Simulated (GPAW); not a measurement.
# 2H-CrSSe monolayer: work function by functional and basis

Wanted: work functions and dipole of 2H-CrSSe monolayer, with the cost of each level. Where a layer proves gapped, the work function hangs on where the smearing puts the Fermi level, and the band edges take its place.

Main program and level: GPAW 26.7.0; GPAW, PAW setups; layer in a repeated cell with vacuum, relaxation of atoms and in-plane cell, in the first sound run; inputs show where later runs differ.

Most raw output is cut from this account.

## 1. Starting point

The cell holds 3 atoms: 1 Se, 1 Cr and 1 S. Cell: a = 3.125 Å, b = 3.125 Å, c = 17.148 Å, α = 90.0°, β = 90.0°, γ = 120.0°. Vacuum lies along c.

Coordinates:

```cif
data_structure
_symmetry_space_group_name_H-M 'P 1'
_symmetry_Int_Tables_number 1
_cell_length_a 3.1250
_cell_length_b 3.1250
_cell_length_c 17.1485
_cell_angle_alpha 90.000
_cell_angle_beta 90.000
_cell_angle_gamma 120.000
_cell_volume 145.03
loop_
_atom_site_label
_atom_site_type_symbol
_atom_site_fract_x
_atom_site_fract_y
_atom_site_fract_z
_atom_site_occupancy
Se1 Se 0.33333 0.66667 0.40820 1
Cr2 Cr 0.00000 0.00000 0.50666 1
S3 S 0.33333 0.66667 0.59180 1
```

## 2. Relaxing the atoms

The atoms are relaxed first, since the surface dipole, and with it the work function, follows the positions of the outer layers.

The input, run.py:

```python
import json
import numpy as np
from ase import Atoms
from ase.filters import FrechetCellFilter
from ase.optimize import BFGS
from gpaw import GPAW, PW

slab = Atoms(
    ['Se', 'Cr', 'S'],
    positions=[
        [-0.00000, 1.80422, 7.00000],
        [0.00000, 0.00000, 8.68838],
        [-0.00000, 1.80422, 10.14846]],
    cell=[[3.125, 0.0, 0.0], [-1.5625, 2.70633, 0.0], [0.0, 0.0, 17.1485]],
    pbc=[True, True, True])

slab.calc = GPAW(mode=PW(600), xc='PBE', kpts={'size': (12, 12, 1), 'gamma': True},
                 occupations={'name': 'fermi-dirac', 'width': 0.05}, nbands='160%',
                 convergence={'density': 1e-05}, maxiter=200,
                 symmetry={'tolerance': 1e-3}, txt='slab.txt')
result = {}
# The in-plane cell is free; stress needs a cell that repeats along all three vectors
path = []
opt = BFGS(FrechetCellFilter(slab, mask=[1, 1, 0, 0, 0, 1]), maxstep=0.2)
opt.attach(lambda: path.append((slab.get_potential_energy(), slab.positions.tolist(), slab.get_forces().tolist())))
result['relaxed'] = bool(opt.run(fmax=0.02, steps=45))
result['path'] = path
result['cell'] = slab.cell.tolist()
print('in-plane lattice', slab.cell.cellpar().round(4)[[0, 1, 5]])
energy = slab.get_potential_energy()
fermi = slab.calc.get_fermi_level()
v = slab.calc.get_electrostatic_potential().mean((0, 1)) - fermi
n = slab.calc.get_pseudo_density().mean((0, 1))
L = slab.cell[2, 2]
z = np.arange(len(v)) * L / len(v)
low, high = slab.positions[:, 2].min(), slab.positions[:, 2].max()
below, above = np.interp([low - 4.8, high + 4.8], z, v)
slopes = [np.interp(x, z, np.gradient(v, z)) for x in (low - 4.8, high + 4.8)]
eps = np.array([[slab.calc.get_eigenvalues(k, s) for k in range(len(slab.calc.get_ibz_k_points()))]
                for s in range(slab.calc.get_number_of_spins())]) - fermi
top, bottom = eps[eps < 0].max(), eps[eps > 0].min()
dipole = slab.get_dipole_moment()[2]
print(f'energy {energy:.4f} eV, Fermi level {fermi:.4f} eV, dipole {dipole:.5f} e A')
print(f'potential 4.8 A off the faces, from the Fermi level: lower {below:.4f} eV, upper {above:.4f} eV')
print(f'slope of the potential there: lower {slopes[0]:.5f}, upper {slopes[1]:.5f} eV/A')
print(f'nearest levels on the mesh: {top:.4f} and {bottom:.4f} eV')
print('magnetic moment', round(slab.get_magnetic_moment(), 3))
result.update(energy=energy, fermi=fermi, dipole=dipole, below=below, above=above, slopes=slopes, edges=[top, bottom],
              z=z.tolist(), v=v.tolist(), n=n.tolist(), positions=slab.positions.tolist(),
              forces=slab.get_forces(apply_constraint=False).tolist(), moments=slab.get_magnetic_moments().tolist())
json.dump(result, open('result.json', 'w'))
```

Command:

```bash
$ OMP_NUM_THREADS=1 OPENBLAS_NUM_THREADS=1 python run.py
```

Elapsed: 1.7 min, on 1 thread of AMD EPYC 9B45 (Zen 5), shared host; peak memory 0.29 GiB.

This run has no spin polarisation, although Cr can carry a moment.

Numbers from this step:

```yaml
dipole_along_the_normal: -0.05583 e·Å
levels_nearest_the_fermi_level_on_the_mesh: -0.4431, 0.3869 eV from the Fermi level
```

The electrostatic potential energy of an electron (without an applied field's), less the Fermi level, planar mean by z:

z (Å), electrostatic potential energy of an electron (without an applied field's), less the Fermi level, planar mean (eV) and a bar from the least value:
```
      0.0        5.1 ##############################
      0.5        5.1 ##############################
      1.0        5.1 ##############################
      1.5        5.0 ##############################
      2.0        5.0 ##############################
      2.5        5.0 ##############################
      3.0        4.9 #############################
      3.5        4.9 #############################
      4.0        4.9 #############################
      4.5        4.8 #############################
      5.0        4.7 #############################
      5.5        4.2 #############################
      6.0        2.1 ###########################
      6.5       -6.2 ##################
      7.0      -23.3 
      7.5      -11.2 #############
      8.0       -5.3 ###################
      8.5      -13.7 ##########
      9.0      -10.8 #############
      9.5       -6.3 ##################
     10.0      -18.6 #####
     10.5       -8.1 ################
     11.0        2.3 ###########################
     11.5        4.9 #############################
     12.0        5.4 ##############################
     12.5        5.4 ##############################
     13.0        5.4 ##############################
     13.5        5.4 ##############################
     14.0        5.4 ##############################
     14.5        5.3 ##############################
     15.0        5.3 ##############################
     15.5        5.3 ##############################
     16.0        5.2 ##############################
     16.5        5.2 ##############################
     17.0        5.2 ##############################
```

The pseudo valence density, planar mean by z:

```
z (Å)  pseudo valence density, planar mean (e/Å³)
 0.00                                           0
 0.52                                           0
 0.87                                           0
 1.40                                           0
 1.75                                      8.1e-7
 2.27                                      1.6e-6
 2.80                                      1.0e-5
 3.15                                      2.8e-5
 3.67                                      1.2e-4
 4.20                                      5.8e-4
 4.55                                     0.00163
 5.07                                     0.00787
 5.42                                      0.0228
 5.95                                       0.107
 6.47                                       0.362
 6.82                                       0.360
 7.35                                       0.451
 7.87                                       0.414
 8.22                                       0.411
 8.75                                       0.565
 9.10                                       0.452
 9.62                                       0.512
10.15                                       0.397
10.50                                       0.412
11.02                                       0.154
11.55                                      0.0314
11.90                                      0.0103
12.42                                     0.00201
12.77                                      7.0e-4
13.30                                      1.5e-4
13.82                                      3.3e-5
14.17                                      1.2e-5
14.70                                      2.2e-6
15.22                                      1.1e-6
15.57                                      5.9e-7
16.10                                           0
16.45                                           0
16.97                                           0
```

The relaxation lowered the energy of the cell by 0.0404 eV (energies extrapolated to zero smearing; the optimiser's log prints free energies). The largest force left on a free atom is 0.0065 eV/Å.

## 3. The slab's potential

With the geometry fixed, the planar mean of the potential gives the vacuum level on each side.

This step: GPAW, PAW setups; slab in vacuum (GPAW 26.7.0).

The cell differs from the one that the last finished run ended in (c 17.148 → 17.048 Å).

run.py, as its differences from that of step 2:

```diff
@@ -3,4 +3,2 @@
 from ase import Atoms
-from ase.filters import FrechetCellFilter
-from ase.optimize import BFGS
 from gpaw import GPAW, PW
@@ -10,21 +8,14 @@
     positions=[
-        [-0.00000, 1.80422, 7.00000],
-        [0.00000, 0.00000, 8.68838],
-        [-0.00000, 1.80422, 10.14846]],
-    cell=[[3.125, 0.0, 0.0], [-1.5625, 2.70633, 0.0], [0.0, 0.0, 17.1485]],
-    pbc=[True, True, True])
+        [-0.00000, 1.80634, 7.00000],
+        [0.00000, 0.00000, 8.61605],
+        [-0.00000, 1.80634, 10.04822]],
+    cell=[[3.12867, 0.0, 0.0], [-1.56434, 2.70951, 0.0], [0.0, 0.0, 17.0482]],
+    pbc=[True, True, False])
 
-slab.calc = GPAW(mode=PW(600), xc='PBE', kpts={'size': (12, 12, 1), 'gamma': True},
+slab.calc = GPAW(mode=PW(400), xc='PBE', kpts={'size': (12, 12, 1), 'gamma': True},
                  occupations={'name': 'fermi-dirac', 'width': 0.05}, nbands='160%',
                  convergence={'density': 1e-05}, maxiter=200,
+                 poissonsolver={'dipolelayer': 'xy'},
                  symmetry={'tolerance': 1e-3}, txt='slab.txt')
 result = {}
-# The in-plane cell is free; stress needs a cell that repeats along all three vectors
-path = []
-opt = BFGS(FrechetCellFilter(slab, mask=[1, 1, 0, 0, 0, 1]), maxstep=0.2)
-opt.attach(lambda: path.append((slab.get_potential_energy(), slab.positions.tolist(), slab.get_forces().tolist())))
-result['relaxed'] = bool(opt.run(fmax=0.02, steps=45))
-result['path'] = path
-result['cell'] = slab.cell.tolist()
-print('in-plane lattice', slab.cell.cellpar().round(4)[[0, 1, 5]])
 energy = slab.get_potential_energy()
```

Elapsed: 8.1 s, on 1 thread; peak memory 0.17 GiB.

This step gave:

```yaml
dipole_along_the_normal: -0.03872 e·Å
levels_nearest_the_fermi_level_on_the_mesh: -0.4394, 0.3849 eV from the Fermi level
upper_work_function: 5.564 eV
lower_work_function: 4.734 eV
upper_ionisation_energy: 6.003 eV
```

Electrostatic potential energy of an electron (without an applied field's), less the Fermi level, planar mean against z:

```
z (Å)  electrostatic potential energy of an electron (without an applied field's), less the Fermi level, planar mean (eV)
  0.0                                                                                                                5.15
  0.5                                                                                                                4.73
  1.0                                                                                                                4.73
  1.5                                                                                                                4.73
  2.0                                                                                                                4.73
  2.5                                                                                                                4.73
  3.0                                                                                                                4.73
  3.5                                                                                                                4.73
  4.0                                                                                                                4.73
  4.5                                                                                                                4.70
  5.0                                                                                                                4.58
  5.5                                                                                                                4.04
  6.0                                                                                                                1.63
  6.5                                                                                                               -7.93
  7.0                                                                                                               -23.5
  7.5                                                                                                               -9.52
  8.0                                                                                                               -5.75
  8.5                                                                                                               -14.4
  9.0                                                                                                               -9.68
  9.5                                                                                                               -6.98
 10.0                                                                                                               -19.5
 10.5                                                                                                               -6.30
 11.0                                                                                                                2.87
 11.5                                                                                                                5.01
 12.0                                                                                                                5.44
 12.5                                                                                                                5.54
 13.0                                                                                                                5.56
 13.5                                                                                                                5.56
 14.0                                                                                                                5.56
 14.5                                                                                                                5.56
 15.0                                                                                                                5.56
 15.5                                                                                                                5.56
 16.0                                                                                                                5.56
 16.5                                                                                                                5.56
```

The pseudo valence density, planar mean oscillates, so the rows of the table below give means over windows of 1.07 Å about each position, cut where the curve ends. Its maxima inside the range that stand out by 2 % of the span (Å: e/Å³): 6.6: 0.424, 7.5: 0.497, 8.5: 0.556, 9.6: 0.515. Its minima: 7.0: 0.235, 8.1: 0.399, 9.2: 0.447.

The pseudo valence density, planar mean by z; means over each step:

```
z (Å)  pseudo valence density, planar mean (e/Å³)
 2.67                                      1.3e-5
 3.74                                      2.9e-4
 4.81                                     0.00688
 5.88                                       0.140
 6.95                                       0.366
 8.02                                       0.450
 9.09                                       0.496
10.16                                       0.420
11.23                                       0.102
12.30                                     0.00395
13.37                                      1.5e-4
14.44                                      6.5e-6
```

The layer is gapped, so the Fermi level lies somewhere inside the gap, set by smearing and numerics, and these work functions are no property of the material; the band edges below the vacuum level are. The potential is flat to 1.8e-4 eV/Å where it is read, so the vacuum is wide enough.

## 4. Self-consistent run: xc = "LDA"

The same geometry under LDA, to see how far the functional moves the levels against the vacuum.

run.py, as its differences from that of step 3:

```diff
@@ -14,3 +14,3 @@
 
-slab.calc = GPAW(mode=PW(400), xc='PBE', kpts={'size': (12, 12, 1), 'gamma': True},
+slab.calc = GPAW(mode=PW(400), xc='LDA', kpts={'size': (12, 12, 1), 'gamma': True},
                  occupations={'name': 'fermi-dirac', 'width': 0.05}, nbands='160%',
```

Wall time 10 s (1 thread); peak memory 0.17 GiB.

Numbers from this step:

| Property | Result |
| --- | --- |
| dipole along the normal | -0.03703 e·Å |
| levels nearest the Fermi level on the mesh | -0.4404, 0.3848 eV from the Fermi level |
| upper work function | 5.805 eV |
| lower work function | 5.012 eV |
| upper ionisation energy | 6.246 eV |

Table of electrostatic potential energy of an electron (without an applied field's), less the Fermi level, planar mean by z:

```
z (Å)  electrostatic potential energy of an electron (without an applied field's), less the Fermi level, planar mean (eV)
    0                                                                                                                5.41
    1                                                                                                                5.01
    2                                                                                                                5.01
    3                                                                                                                5.01
    4                                                                                                                5.00
    5                                                                                                                4.86
    6                                                                                                                1.90
    7                                                                                                               -23.2
    8                                                                                                               -5.41
    9                                                                                                               -9.38
   10                                                                                                               -19.2
   11                                                                                                                3.07
   12                                                                                                                5.69
   13                                                                                                                5.80
   14                                                                                                                5.80
   15                                                                                                                5.81
   16                                                                                                                5.81
```

Table of pseudo valence density, planar mean by z:

```
z (Å)  pseudo valence density, planar mean (e/Å³)
 0.00                                     -2.1e-6
 0.43                                     -2.1e-6
 0.85                                     -2.0e-6
 1.28                                     -1.9e-6
 1.92                                      3.1e-6
 2.34                                      5.1e-6
 2.77                                      1.2e-5
 3.20                                      3.8e-5
 3.62                                      1.3e-4
 4.05                                      4.4e-4
 4.48                                     0.00158
 4.90                                     0.00571
 5.54                                      0.0389
 5.97                                       0.131
 6.39                                       0.349
 6.82                                       0.318
 7.25                                       0.417
 7.67                                       0.449
 8.10                                       0.400
 8.74                                       0.553
 9.16                                       0.448
 9.59                                       0.514
10.02                                       0.413
10.44                                       0.410
10.87                                       0.198
11.29                                      0.0586
11.93                                     0.00785
12.36                                     0.00204
12.79                                      5.4e-4
13.21                                      1.5e-4
13.64                                      3.9e-5
14.06                                      9.4e-6
14.49                                      1.3e-6
14.92                                     -1.1e-6
15.56                                      2.3e-6
15.98                                      2.2e-6
16.41                                      2.2e-6
16.84                                      2.2e-6
```

Force by atom:

```
atom  x (eV/Å)  y (eV/Å)  z (eV/Å)   size
 Se1     0.000     0.000     0.744  0.744
 Cr2     0.000     0.000    -0.022  0.022
  S3     0.000     0.000    -0.722  0.722
```

The highest filled level lies 0.440 eV under the Fermi level, so the ionisation energy from the upper face is 5.805 + 0.440 = 6.246 eV, against 6.003 eV in the base run.

(Part 1 of 2 ends here.)

[Logs are printed without paths, hosts, clocks, repeated set-up lines and the standing remarks that a program may print on its own settings, such as how far it seeks lower states.]

[Hosts, paths, dates, database ids (printed as entryN), source tags and the programs' standing remarks are cut or masked in the printed files.]
